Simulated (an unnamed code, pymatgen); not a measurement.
# Simulating diffraction from CuNiS2

Wanted: positions, intensities and indices of the lines of CuNiS2. A made-up structure: cell and coordinates come from a PBEsol relaxation of a made-up starting structure.

Library: pymatgen 2026.9.24; kinematic powder X-ray diffraction, neutral independent atoms without anomalous dispersion, Lorentz-polarisation factor of an unpolarised beam without monochromator. For the neutron runs: kinematic powder neutron diffraction, constant wavelength, bound coherent scattering lengths of natural elements, Lorentz factor 1/(sin² θ cos θ), nuclear scattering alone.

## Run 1: Mo Kα (mean) X-rays, λ = 0.71073 Å

File sample.cif:

```cif
data_sample
_cell_length_a 5.05811
_cell_length_b 5.05811
_cell_length_c 5.02912
_cell_angle_alpha 90.0000
_cell_angle_beta 90.0000
_cell_angle_gamma 90.0000
_space_group_name_H-M_alt 'P-42m'
_space_group_IT_number 111
loop_
_space_group_symop_operation_xyz
  'x,y,z'
  'y,-x,-z'
  '-x,-y,z'
  '-y,x,-z'
  'x,-y,-z'
  'y,x,z'
  '-x,y,-z'
  '-y,-x,z'
loop_
_atom_site_label
_atom_site_type_symbol
_atom_site_fract_x
_atom_site_fract_y
_atom_site_fract_z
_atom_site_occupancy
  Cu1 Cu 0.000000 0.000000 0.500000 1
  Cu2 Cu 0.000000 0.000000 0.000000 1
  Ni1 Ni 0.000000 0.500000 0.000000 1
  S1 S 0.26624 0.73376 0.24912 1
```

Contents of run.py:

```python
from pymatgen.analysis.diffraction.xrd import XRDCalculator
from pymatgen.core import Structure

s = Structure.from_file("sample.cif")
print(s.composition.formula, "|", len(s), "sites | density %.3f g/cm^3" % s.density)
calc = XRDCalculator(wavelength="MoKa")
pat = calc.get_pattern(s, two_theta_range=(0, 25))
rows = sorted(zip(pat.y, pat.x, pat.d_hkls, pat.hkls), key=lambda r: -r[0])[:25]
print("the strongest lines\n     I   2theta       d  hkl")
for i, tt, d, hkls in rows:
    print("%6.1f %8.3f %7.4f  " % (i, tt, d) + " ".join("(" + " ".join(map(str, h["hkl"])) + ")x%d" % h["multiplicity"] for h in hkls))
```

```console
$ python run.py
```

```text
Cu2 Ni2 S4 | 8 sites | density 4.810 g/cm^3
the strongest lines
     I   2theta       d  hkl
 100.0   22.991  1.7832  (2 0 2)x8
  89.6   14.006  2.9147  (1 1 1)x8
  73.4    8.057  5.0581  (1 0 0)x4
  49.8   22.924  1.7883  (2 2 0)x4
  41.8    8.104  5.0291  (0 0 1)x2
  30.1   18.077  2.2621  (2 1 0)x8
  29.8   18.161  2.2517  (1 0 2)x8
  22.0   18.098  2.2594  (2 0 1)x8
  17.6   16.155  2.5291  (2 0 0)x4
  17.1   24.398  1.6817  (2 1 2)x16
   9.3   24.351  1.6850  (2 2 1)x8
   8.5   24.335  1.6860  (3 0 0)x4
   8.4   16.249  2.5146  (0 0 2)x2
   2.2   24.477  1.6764  (0 0 3)x2
   1.3   19.838  2.0630  (2 1 1)x16
   0.2   11.404  3.5766  (1 1 0)x4
   0.1   19.896  2.0571  (1 1 2)x8
```

Time and hardware: 1.1 s on 4 threads of Arm Neoverse V2, on a shared host, peak memory 0.16 GiB.

17 lines are printed; the strongest is 202 at 22.99° (d = 1.783 Å).

## Run 2: neutrons of λ = 1.5402 Å

POSCAR:

```
sample
1.0
    5.0581074500     0.0000000000     0.0000000000
    0.0000000000     5.0581074500     0.0000000000
    0.0000000000     0.0000000000     5.0291221500
Cu Ni S
2 2 4
Direct
0.00000000 0.00000000 0.50000000
0.00000000 0.00000000 0.00000000
0.00000000 0.50000000 0.00000000
0.50000000 0.00000000 0.00000000
0.26624000 0.73376000 0.24912000
0.73376000 0.73376000 0.75088000
0.26624000 0.26624000 0.75088000
0.73376000 0.26624000 0.24912000
```

Contents of run.py:

```python
from pymatgen.analysis.diffraction.neutron import NDCalculator
from pymatgen.core import Structure

s = Structure.from_file("POSCAR")
print(s.composition.formula, "|", len(s), "sites | density %.3f g/cm^3" % s.density)
calc = NDCalculator(wavelength=1.5402, debye_waller_factors={"Cu": 0.69, "Ni": 0.99, "S": 0.79})
pat = calc.get_pattern(s, two_theta_range=(0, 55))
print("two_theta,d_spacing,intensity,reflections")
for tt, d, i, hkls in zip(pat.x, pat.d_hkls, pat.y, pat.hkls):
    if i < 0.1:
        continue
    print(f"{tt:.3f},{d:.4f},{i:.2f}," + " ".join("(" + " ".join(map(str, h["hkl"])) + ")x%d" % h["multiplicity"] for h in hkls))
```

```console
$ python run.py
```

```text
Cu2 Ni2 S4 | 8 sites | density 4.810 g/cm^3
two_theta,d_spacing,intensity,reflections
17.515,5.0581,37.87,(1 0 0)x4
17.616,5.0291,38.97,(0 0 1)x2
24.868,3.5766,2.25,(1 1 0)x4
30.640,2.9147,66.83,(1 1 1)x8
35.456,2.5291,28.21,(2 0 0)x4
35.668,2.5146,13.67,(0 0 2)x2
39.808,2.2621,20.31,(2 1 0)x8
39.856,2.2594,30.24,(2 0 1)x8
39.999,2.2517,20.18,(1 0 2)x8
43.838,2.0630,0.64,(2 1 1)x16
43.971,2.0571,1.48,(1 1 2)x8
51.015,1.7883,49.80,(2 2 0)x4
51.173,1.7832,100.00,(2 0 2)x8
54.355,1.6860,7.31,(3 0 0)x4
54.393,1.6850,16.66,(2 2 1)x8
54.506,1.6817,16.78,(2 1 2)x16
54.695,1.6764,4.02,(0 0 3)x2
```

It took 1.7 s on 4 threads of Arm Neoverse V2, on a shared host, peak memory 0.16 GiB.

17 lines are printed; the strongest is 202 at 51.17° (d = 1.783 Å).

## Run 3: Cu Kα (mean) X-rays, λ = 1.54184 Å

Contents of run.py:

```python
from pymatgen.analysis.diffraction.xrd import XRDCalculator
from pymatgen.core import Structure

s = Structure.from_file("sample.cif")
print(s.composition.formula, "|", len(s), "sites | density %.3f g/cm^3" % s.density)
calc = XRDCalculator(wavelength="CuKa", debye_waller_factors={"Cu": 0.7, "Ni": 0.61, "S": 0.64})
pat = calc.get_pattern(s, two_theta_range=(0, 65))
print("2theta      d       I   hkl x multiplicity")
for tt, d, i, hkls in zip(pat.x, pat.d_hkls, pat.y, pat.hkls):
    if i >= 1:
        print("%7.3f %7.4f %7.2f  " % (tt, d, i) + " ".join("(" + " ".join(map(str, h["hkl"])) + ")x%d" % h["multiplicity"] for h in hkls))
```

```console
$ python run.py
```

```text
Cu2 Ni2 S4 | 8 sites | density 4.810 g/cm^3
2theta      d       I   hkl x multiplicity
 17.534  5.0581   88.44  (1 0 0)x4
 17.635  5.0291   50.36  (0 0 1)x2
 30.674  2.9147  100.00  (1 1 1)x8
 35.495  2.5291   18.87  (2 0 0)x4
 35.707  2.5146    8.94  (0 0 2)x2
 39.852  2.2621   30.94  (2 1 0)x8
 39.900  2.2594   22.78  (2 0 1)x8
 40.044  2.2517   30.59  (1 0 2)x8
 43.887  2.0630    1.33  (2 1 1)x16
 51.073  1.7883   46.26  (2 2 0)x4
 51.231  1.7832   92.76  (2 0 2)x8
 54.418  1.6860    7.58  (3 0 0)x4
 54.456  1.6850    8.45  (2 2 1)x8
 54.569  1.6817   15.24  (2 1 2)x16
 54.758  1.6764    1.98  (0 0 3)x2
 60.764  1.5243   21.02  (3 1 1)x16
 61.046  1.5179   10.76  (1 1 3)x8
 63.874  1.4573    5.97  (2 2 2)x8
```

Time and hardware: 1.1 s on 4 threads of Arm Neoverse V2 (shared host), peak memory 0.18 GiB.

18 lines are printed; the strongest is 111 at 30.67° (d = 2.915 Å).

**Reading.** The cell of run 1 is tetragonal, P-42m. In the true structure no condition holds for general hkl: the lattice is primitive. The space group sets no further condition on zones or rows. Absences alone leave P4, P-4, P4/m, P422, P4mm, P-42m, P-4m2 and P4/mmm; intensities must choose among them.

[Logs are printed without paths, hosts, clocks, repeated set-up lines and the standing remarks that a program may print on its own settings, such as how far it seeks lower states.]

[A formula made up here can match a known compound.]
